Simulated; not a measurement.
# 1T-CaF2 monolayer in a perpendicular field

What dipole does a perpendicular field induce in the 1T-CaF2 monolayer, and does the gap follow? A positive field points along +c.

Program: an electronic-structure code. Level of theory: plane-wave DFT, PBE-D3(BJ), built-in PAW. Results are calculated unless marked as measured.

## (1) The structure

The cell holds 3 atoms: 2 F and 1 Ca. Cell: a = 3.580 Å, b = 3.580 Å, c = 34.638 Å, α = 90.0°, β = 90.0°, γ = 120.0°. Vacuum lies along c.

## (2) Relaxation

The starting cell is a guess, so the in-plane lattice and the atoms are relaxed first, with the slab cut off from its images along the normal.

input.yaml

```yaml
crystal:
  lattice:
    - [3.58, 0.0, 0.0]
    - [-1.79, 3.1003709455, 0.0]
    - [0.0, 0.0, 34.6379452315]
  atoms:
    - { symbol: F, position: [0.6666666667, 0.3333333333, 0.4734691937] }
    - { symbol: Ca, position: [0.0, 0.0, 0.5] }
    - { symbol: F, position: [0.3333333333, 0.6666666667, 0.5265308063] }
  periodic: [true, true, false]
kpoints:
  mp_grid: { grid: [12, 12, 1] }
hamiltonian:
  xc: pbe
  dispersion: d3bj
scf:
  occupations: { method: fermi_dirac, width: 0.05 }
  convergence: { dr2_threshold: 1.0e-09 }
relax:
  f_tol: 0.004
  max_steps: 90
  cell: {}
output:
  write_potential: true
  write_density: true
  volumetric_format: npy
```

On the command line:

```bash
> dft run input.yaml --threads 2 --pin off --max-ram 3072MiB --backend cpu --events-out ev --progress --plain --runs-dir out
```

Numbers of over 12 decimals in the logs are rounded to 6 here.

The log of the run:

```text
Warning: relax.cell: scf.convergence.dr2_threshold = 1e-9 eV is looser than the 2.14076305923e-10 eV advised for a relaxation that steers and ends on the stress (1e-10 eV for each atom of the cell: 3, times the square of relax.cell.stress_2d_tol = 0.05 N/m over 11.8 Å (the atoms' height at the walk's start and 5 Å past either face), 4.224e-2 GPa, over a crystal's default 0.05). What an SCF threshold leaves in a stress goes as its square root, and in the free energy as the threshold itself, and one threshold admits the most on a small cell: [figures from the program's tests cut] Set scf.convergence.dr2_threshold to 2.14076305923e-10 eV or tighter. [rest of the remark cut]
Engine: dft, x86_64-unknown-linux-gnu
Pseudopotentials: kind: paw
Pseudopotential: F, paw, valence charge 7, recommended cutoff 420 eV (normal), F.paw
Pseudopotential: Ca, paw, valence charge 10, recommended cutoff 420 eV (normal), Ca.paw
Functional definition: PBE
  parameter kappa = 0.804
  parameter beta = 0.066725
  exchange = pbe_x(kappa = kappa, mu = beta*pi^2/3)
  correlation = pbe_c(beta = beta)
Crystal: 3 atoms, lattice volume = 384.458 Å³
Basis set: ecut = 420 eV, 7405 PW (Γ), exchange–correlation on 48×48×480 points (8 copies of the dense FFT grid, shifted against one another)
Bands: 16, of which v1, the nominal top of the filled ones, is band 12 counted from 1 (11 counted from 0)
Symmetry: 12 space group operations
Space group: P-3m1 (ITA 164), of the structure as read, at distance tolerance 7.3e-5 Å
k-points: 19 of 144
Non-local potential: F, projectors of the file, l = 0: 2, l = 1: 2, l = 2: 1
Non-local potential: Ca, projectors of the file, l = 0: 3, l = 1: 2, l = 2: 2
PAW form: soft (Blöchl's): semilocal exchange-correlation on the pseudo side does not see the compensation charge
PAW one-centre angular grid: F, 110 points (default); XC on 64 Gauss nodes
PAW one-centre angular grid: Ca, 110 points (default); XC on 64 Gauss nodes
Initial density: superposition of atomic densities (neutral atoms: chi_scale 0, normalization atom), corrected by the library's trained network
Initial wavefunctions: pseudopotential atomic-orbital guess
Functional: x = pbe(κ = 0.804, μ = 0.219515), c = pbe(β = 0.066725)
SCF iter   1: F=—  HF=-3439.606502 eV  |F-HF|=—  |Δ(HF+E_count)|=         —  Δρ=6.61e-4  dr2=3.90e-3  ethr=1.77e-3  ⟨swp⟩=15.1  Hψ=3186  notcnv=0
preconditioner: auto → Resta (q_TF=auto, 1.718 Å⁻¹)  ε∞=1.3  [insulator: Δε(μ)=7.153 eV  Ē_g=17.726 eV  σ=0.050 eV  W_gap=1.00  n_scr=18 (ndim 8)  ℏωp=8.9 eV  f_vac=0.861  D(μ)=0.00/eV (n_scr^D=0)  ε∞_Penn≈1.3  vacuum switching on, ρ_ref=2.3e-2 e/Å³]
SCF iter   2: F=—  HF=-3439.607926 eV  |F-HF|=—  |Δ(HF+E_count)|=   1.42e-3  Δρ=7.93e-4  dr2=1.92e-3  ethr=1.62e-5  ⟨swp⟩=3.3  Hψ=867  notcnv=0
SCF iter   3: F=—  HF=-3439.607675 eV  |F-HF|=—  |Δ(HF+E_count)|=   2.51e-4  Δρ=1.53e-4  dr2=1.54e-4  ethr=7.99e-6  ⟨swp⟩=2.7  Hψ=556  notcnv=0
SCF iter   4: F=—  HF=-3439.607937 eV  |F-HF|=—  |Δ(HF+E_count)|=   2.62e-4  Δρ=1.07e-4  dr2=4.13e-5  ethr=6.41e-7  ⟨swp⟩=2.3  Hψ=501  notcnv=0
SCF iter   5: F=—  HF=-3439.607958 eV  |F-HF|=—  |Δ(HF+E_count)|=   2.11e-5  Δρ=1.54e-5  dr2=8.10e-7  ethr=1.72e-7  ⟨swp⟩=2.6  Hψ=494  notcnv=0
SCF iter   6: F=—  HF=-3439.608007 eV  |F-HF|=—  |Δ(HF+E_count)|=   4.94e-5  Δρ=1.94e-6  dr2=7.23e-9  ethr=3.37e-9  ⟨swp⟩=3.1  Hψ=675  notcnv=0
SCF iter   7: F=-3439.608007 eV  HF=-3439.608007 eV  |F-HF|=5.91e-12  |Δ(HF+E_count)|=   5.20e-9  Δρ=5.17e-7  dr2=8.47e-10  ethr=4.17e-12  ⟨swp⟩=11.2  Hψ=2281  notcnv=0
SCF 1 converged in 7 iterations: F = -3439.608007 eV  dr2 = 8.47e-10
  greatest PAW one-centre occupation: 0.995 electrons in one spin orbital (limit 2), on the Ca atom at site 1 (counted from 0), in its partial waves of l = 0
relax step   1: F+E_penalty+E_count = -3439.60800740 eV  Δ(F+E_penalty+E_count) = +0.000e0 eV  max|allowed force component| = 3.069e-1 eV/Å  Δτ_max = 0.0000 Å  P = +1.056 N/m  Ω = 384.458 Å³  fix = [c, alpha, beta]  reactions: c +0.000 N/m  (7 SCF iters, accepted)
Crystal: 3 atoms, lattice volume = 383.945 Å³
Basis set: ecut = 420 eV, 7381 PW (Γ), exchange–correlation on 48×48×480 points (8 copies of the dense FFT grid, shifted against one another)
Initial density: handed on by an earlier stage of this run
Initial wavefunctions: those handed on with the density
iter 1 solved again at ethr=9.97e-5 eV; its pass at ethr=3.10e-3 eV (dr2=2.39e-2 eV) is discarded
SCF iter   1: F=—  HF=-3439.634304 eV  |F-HF|=—  |Δ(HF+E_count)|=         —  Δρ=1.81e-3  dr2=2.39e-2  ethr=9.97e-5  ⟨swp⟩=2.0  Hψ=2275  notcnv=0
preconditioner: auto → Resta (q_TF=auto, 1.719 Å⁻¹)  ε∞=1.3  [insulator: Δε(μ)=7.089 eV  Ē_g=17.674 eV  σ=0.050 eV  W_gap=1.00  n_scr=18 (ndim 8)  ℏωp=8.9 eV  f_vac=0.858  D(μ)=0.00/eV (n_scr^D=0)  ε∞_Penn≈1.3  vacuum switching on, ρ_ref=2.3e-2 e/Å³]
SCF iter   2: F=—  HF=-3439.623755 eV  |F-HF|=—  |Δ(HF+E_count)|=   1.05e-2  Δρ=5.71e-4  dr2=1.94e-3  ethr=9.96e-5  ⟨swp⟩=2.9  Hψ=590  notcnv=0
SCF iter   3: F=—  HF=-3439.623045 eV  |F-HF|=—  |Δ(HF+E_count)|=   7.11e-4  Δρ=1.67e-4  dr2=5.04e-5  ethr=8.07e-6  ⟨swp⟩=2.6  Hψ=595  notcnv=0
SCF iter   4: F=—  HF=-3439.623019 eV  |F-HF|=—  |Δ(HF+E_count)|=   2.58e-5  Δρ=1.07e-4  dr2=2.36e-5  ethr=2.10e-7  ⟨swp⟩=2.9  Hψ=609  notcnv=0
SCF iter   5: F=—  HF=-3439.623014 eV  |F-HF|=—  |Δ(HF+E_count)|=   5.06e-6  Δρ=1.35e-5  dr2=3.34e-7  ethr=9.84e-8  ⟨swp⟩=3.3  Hψ=588  notcnv=0
SCF iter   6: F=—  HF=-3439.623058 eV  |F-HF|=—  |Δ(HF+E_count)|=   4.44e-5  Δρ=4.33e-6  dr2=6.62e-8  ethr=1.39e-9  ⟨swp⟩=3.3  Hψ=675  notcnv=0
SCF iter   7: F=—  HF=-3439.623058 eV  |F-HF|=—  |Δ(HF+E_count)|=   2.46e-8  Δρ=1.12e-6  dr2=4.17e-9  ethr=2.76e-10  ⟨swp⟩=2.8  Hψ=608  notcnv=0
SCF iter   8: F=-3439.623058 eV  HF=-3439.623058 eV  |F-HF|=2.66e-10  |Δ(HF+E_count)|=   1.12e-9  Δρ=1.24e-7  dr2=4.85e-11  ethr=4.17e-12  ⟨swp⟩=10.2  Hψ=2101  notcnv=0
SCF 2 converged in 8 iterations: F = -3439.623058 eV  dr2 = 4.85e-11
relax step   2: F+E_penalty+E_count = -3439.62305807 eV  Δ(F+E_penalty+E_count) = -1.505e-2 eV  max|allowed force component| = 3.334e-2 eV/Å  Δτ_max = 0.0565 Å  P = +0.188 N/m  Ω = 383.945 Å³  energy of the carried Pulay correction = +1.939e-4 eV  fix = [c, alpha, beta]  reactions: c +0.000 N/m  (8 SCF iters, accepted)
Crystal: 3 atoms, lattice volume = 385.520 Å³
iter 1 solved again at ethr=2.25e-6 eV; its pass at ethr=3.10e-3 eV (dr2=5.41e-4 eV) is discarded
SCF iter   1: F=—  HF=-3439.623412 eV  |F-HF|=—  |Δ(HF+E_count)|=         —  Δρ=2.69e-4  dr2=4.83e-4  ethr=2.25e-6  ⟨swp⟩=2.9  Hψ=2313  notcnv=0
[...]
SCF iter   5: F=—  HF=-3439.623216 eV  |F-HF|=—  |Δ(HF+E_count)|=   4.52e-5  Δρ=1.47e-6  dr2=4.18e-9  ethr=1.86e-9  ⟨swp⟩=3.0  Hψ=587  notcnv=0
SCF iter   6: F=-3439.623216 eV  HF=-3439.623216 eV  |F-HF|=3.06e-10  |Δ(HF+E_count)|=   7.00e-9  Δρ=3.21e-7  dr2=1.19e-10  ethr=4.17e-12  ⟨swp⟩=10.7  Hψ=2214  notcnv=0
SCF 3 converged in 6 iterations: F = -3439.623216 eV  dr2 = 1.19e-10
relax step   3: F+E_penalty+E_count = -3439.62321590 eV  Δ(F+E_penalty+E_count) = -1.578e-4 eV  max|allowed force component| = 2.039e-3 eV/Å  Δτ_max = 0.0094 Å  P = +0.135 N/m  Ω = 385.520 Å³  energy of the carried Pulay correction = -4.006e-4 eV  fix = [c, alpha, beta]  reactions: c +0.000 N/m  (6 SCF iters, accepted)
[...]
relax step   4: F+E_penalty+E_count = -3439.62291463 eV  Δ(F+E_penalty+E_count) = +3.013e-4 eV  max|allowed force component| = 4.617e-3 eV/Å  Δτ_max = 0.0033 Å  P = +0.031 N/m  Ω = 386.757 Å³  energy of the carried Pulay correction = -8.658e-4 eV  fix = [c, alpha, beta]  reactions: c +0.000 N/m  (6 SCF iters, accepted)
[...]
relax step   5: F+E_penalty+E_count = -3439.62284666 eV  Δ(F+E_penalty+E_count) = +6.797e-5 eV  max|allowed force component| = 7.003e-5 eV/Å  Δτ_max = 0.0003 Å  P = +0.001 N/m  Ω = 386.958 Å³  energy of the carried Pulay correction = -9.411e-4 eV  fix = [c, alpha, beta]  reactions: c +0.000 N/m  (5 SCF iters, accepted)
Basis set: ecut = 420 eV, 7423 PW (Γ), exchange–correlation on 50×50×480 points (8 copies of the dense FFT grid, shifted against one another)
Initial wavefunctions: pseudopotential atomic-orbital guess (no wavefunctions were taken with the density)
iter 1 solved again at ethr=3.72e-6 eV; its pass at ethr=3.10e-3 eV (dr2=8.92e-4 eV) is discarded
SCF iter   1: F=—  HF=-3439.623707 eV  |F-HF|=—  |Δ(HF+E_count)|=         —  Δρ=2.41e-5  dr2=3.11e-7  ethr=3.72e-6  ⟨swp⟩=3.8  Hψ=4143  notcnv=0
eigensolver tolerance schedule: the retry pair's looser diagonalisation over-reported the residual by 2868.83 of it (diagonalisation noise at an unbounded share of the residual, at the tolerance the schedule requests for it); recorded, not acted on — ethr = c·dr2/N_el stays at c = 1.0e-1
preconditioner: auto → Resta (q_TF=auto, 1.717 Å⁻¹)  ε∞=1.3  [insulator: Δε(μ)=7.137 eV  Ē_g=17.701 eV  σ=0.050 eV  W_gap=1.00  n_scr=18 (ndim 8)  ℏωp=8.9 eV  f_vac=0.858  D(μ)=0.00/eV (n_scr^D=0)  ε∞_Penn≈1.3  vacuum switching on, ρ_ref=2.3e-2 e/Å³]
SCF iter   2: F=—  HF=-3439.623786 eV  |F-HF|=—  |Δ(HF+E_count)|=   7.94e-5  Δρ=1.05e-5  dr2=1.02e-7  ethr=1.29e-9  ⟨swp⟩=4.7  Hψ=989  notcnv=0
SCF iter   3: F=—  HF=-3439.623806 eV  |F-HF|=—  |Δ(HF+E_count)|=   2.00e-5  Δρ=5.44e-6  dr2=1.81e-8  ethr=4.26e-10  ⟨swp⟩=2.1  Hψ=424  notcnv=0
iter 4 met the thresholds in force, and the SCF goes on: an eigenvalue changes by 4.79 meV, over its tolerance of 1.07 meV (output.eigenvalues, Limitations)
SCF iter   4: F=-3439.623816 eV  HF=-3439.623816 eV  |F-HF|=2.23e-7  |Δ(HF+E_count)|=   1.00e-5  Δρ=5.76e-7  dr2=4.85e-10  ethr=4.17e-12  ⟨swp⟩=22.9  Hψ=3315  notcnv=0
iter 5 met the thresholds in force, and the SCF goes on: an eigenvalue changes by 8.88 meV, over its tolerance of 1.01 meV (output.eigenvalues, Limitations)
SCF iter   5: F=-3439.623816 eV  HF=-3439.623816 eV  |F-HF|=5.63e-8  |Δ(HF+E_count)|=   1.67e-7  Δρ=1.50e-7  dr2=2.38e-11  ethr=2.02e-12  ⟨swp⟩=7.9  Hψ=1957  notcnv=0
Mixer restart at iter 5: flushing history
SCF iter   6: F=-3439.623816 eV  HF=-3439.623816 eV  |F-HF|=2.50e-11  |Δ(HF+E_count)|=   5.64e-8  Δρ=4.38e-8  dr2=4.08e-12  ethr=1.00e-12  ⟨swp⟩=7.8  Hψ=1746  notcnv=0
SCF 6 converged in 6 iterations: F = -3439.623816 eV  dr2 = 4.08e-12
relax step   6: F+E_penalty+E_count = -3439.62381638 eV  Δ(F+E_penalty+E_count) = -9.697e-4 eV  max|allowed force component| = 3.372e-5 eV/Å  Δτ_max = 0.0000 Å  P = +0.025 N/m  Ω = 386.958 Å³  fix = [c, alpha, beta]  reactions: c +0.000 N/m  stress off target by 2.52e-2 N/m on what of the cell is left free  SCF on the basis re-selected at this cell (its energy is not comparable with the rows above)  (6 SCF iters)
basis re-selected at this cell: Δ(F+E_penalty+E_count) = -9.697e-4 eV, ΔP = +0.024 N/m vs the last step (what re-selecting the basis moved, of the pressure what is left beyond the Pulay correction that the steps carried, after the strain that the cell walked since its last selection, with what the two solves' SCF thresholds leave and, on support functions, any second-order correction that the steps lacked; it is no measure of the basis error at this ecutwfc). The dense FFT grid was sized anew with the basis: this SCF ran on 25×25×240 points, the steps before it on 24×24×240, so part of this shift can come from that change (see relax.cell in the input reference). [rest of the remark cut]
WARN: The output density's exchange-correlation potential varies sharply where the density is thin. Do not read a vacuum level from v_tot or v_xc, or from such a field of the output density. On a cell that repeats whose density bears no net charge and no dipole along the vacuum's axis use v_es (v_loc + v_h of the components); under efield.dipole_correction with no amplitude use v_es + v_field, which holds any externa [...]
SCF converged after 6 iterations
an eigenvalue changed by more than its tolerance at an iteration that met the thresholds in force, so the SCF went on 2 times, its first undamped step at iteration 5: the last check found none over its tolerance
Free energy (F): -3439.623816 eV
Harris-Foulkes:  -3439.623816 eV  (|F-HF|=2.50e-11)
Internal energy: -3439.623816 eV  (E = F + TS)
E sigma→0 (E₀):  -3439.623816 eV
Fermi energy:    -5.187376 eV
--- Per-component energies (eV) ---
  E_band       = -470.140795
  E_kinetic    = 693.000292
  E_local      = -37695.771366  (includes V_loc(G=0)·N_el)
  E_nonlocal   = 210.085822
  E_hartree    = 18448.577431
  E_xc         = -298.593957
  E_vxc        = -377.963865  (∫ρ·V_xc dr)
  E_paw        = -1259.414197  (= ΣΔE_a)
  E_vpaw       = -196.650548  (= ΣTr[D̂ρ^β])
  E_aug_tail   = 0.004120  (compensation charges beyond the density's cutoff)
  E_ewald      = 16462.706456
  E_disp       = -0.218417  (pairwise vdW)
  E_smearing   = -0.000000  (= −TS)
  E_closure    = 0.000000  (closes the sum)
  Σ components = -3439.623816   (vs F -3439.623816, Δ=0.00e0)
--- Forces (eV/Å), atoms counted from 1 ---
  atom   1  F     -0.00000000     0.00000000     0.00003372
  atom   2  Ca    -0.00000000    -0.00000000     0.00000000
  atom   3  F     -0.00000000    -0.00000000    -0.00003372
  max |Σ_I F_I| component: 4.63e-18 eV/Å
--- 2D stress c σ (N/m, compression-positive) ---
        0.025200       0.000000       0.000000
        0.000000       0.025200      -0.000000
        0.000000      -0.000000       0.000000
  P = ½ c Tr σ = 0.0252 N/m
--- Band table (eV; the first three rows and the last of 19) ---
  k-point 0: bands = [... 8 lower, -10.0045, -9.0287, -9.0167, -9.0167, -1.7106 (-1.7106°), -0.6795 (-0.6795°), 0.1092, 0.1942]
  k-point 1: bands = [... 8 lower, -9.9926, -9.0765, -9.0379, -8.9968, -1.5716 (-1.5716°), -0.6022 (-0.6022°), 0.2179, 0.2916]
  k-point 2: bands = [... 8 lower, -9.9768, -9.2031, -9.0968, -8.9267, -1.1936 (-1.1936°), -0.3858 (-0.3858°), 0.3567, 0.5394]
  k-point 18: bands = [... 8 lower, -9.9121, -9.1486, -9.1176, -9.1176, 0.1894, 0.4565, 0.4565, 1.9675]
  ° read free of the cell's end (the report's vacuum.weakly_bound_levels)
--- Relaxed structure (5 steps of the walk, 5 accepted, 1 SCFs on fresh bases) ---
  F+E_penalty+E_count = -3439.62381638 eV   max|allowed force component| = 3.372e-5 eV/Å   (the final SCF, on the basis selected at the relaxed cell)
  cell:  # Å, volume = 386.9580 Å³
    - [3.591621, 0.0, 0]
    - [-1.795811, 3.110435, 0]
    - [0, 0, 34.6379452315]
  atoms:
    - { symbol: F, position: [0.666667, 0.333333, 0.472194] }
    - { symbol: Ca, position: [0, 0, 0.500000] }
    - { symbol: F, position: [0.333333, 0.666667, 0.527806] }
```

Run time: 6.5 s. Hardware: 2 threads of AMD EPYC 9R45, shared host; peak memory 0.64 GiB.

Relaxation path:

```
step  energy less that of the first step (eV)  largest force component (eV/Å)  volume (Å³)
   1                                   0.0000                          0.3069       384.46
   2                                  -0.0151                          0.0333       383.94
   3                                  -0.0152                          0.0020       385.52
   4                                  -0.0149                          0.0046       386.76
   5                                  -0.0148                          0.0001       386.96
  6*                                  -0.0158                          0.0000       386.96
```

Relaxation steps marked * repeat the geometry before them on a plane-wave basis chosen anew for their cell, so energy and pressure can jump there.

Forces are held to the 12 operations that the run works with; a distortion that breaks them can't arise in this run.

```
cell as run  before  after  change
      a (Å)   3.580  3.592  +0.3 %
      b (Å)   3.580  3.592  +0.3 %
```

The atoms that moved most (Å, along periodic axes as changes of fractional coordinates times the final cell, across vacuum about the mean position):

```
atom     dx     dy      dz  length
  F1  0.000  0.000  -0.044   0.044
  F3  0.000  0.000   0.044   0.044
```

Final coordinates:

```cif
data_structure
_symmetry_space_group_name_H-M 'P 1'
_symmetry_Int_Tables_number 1
_cell_length_a 3.5916
_cell_length_b 3.5916
_cell_length_c 34.6379
_cell_angle_alpha 90.000
_cell_angle_beta 90.000
_cell_angle_gamma 120.000
_cell_volume 386.96
loop_
_atom_site_label
_atom_site_type_symbol
_atom_site_fract_x
_atom_site_fract_y
_atom_site_fract_z
_atom_site_occupancy
F1 F 0.66667 0.33333 0.47219 1
Ca2 Ca 0.00000 0.00000 0.50000 1
F3 F 0.33333 0.66667 0.52781 1
```

This step gave:

* gap on the k-mesh: 7.137 eV

The lattice constant a goes from 3.580 to 3.592 Å.

(Part 1 of 2 ends here.)

[Logs are printed without paths, hosts, clocks, repeated set-up lines and the standing remarks that a program may print on its own settings, such as how far it seeks lower states.]

[Hosts, paths, dates, database ids (printed as entryN), source tags and the programs' standing remarks are cut or masked in the printed files.]

[Maps of the electrostatic potential energy from the program leave out the sawtooth potential of an applied field or a dipole correction, so their vacuum need not be flat; planar profiles and work functions include it.]
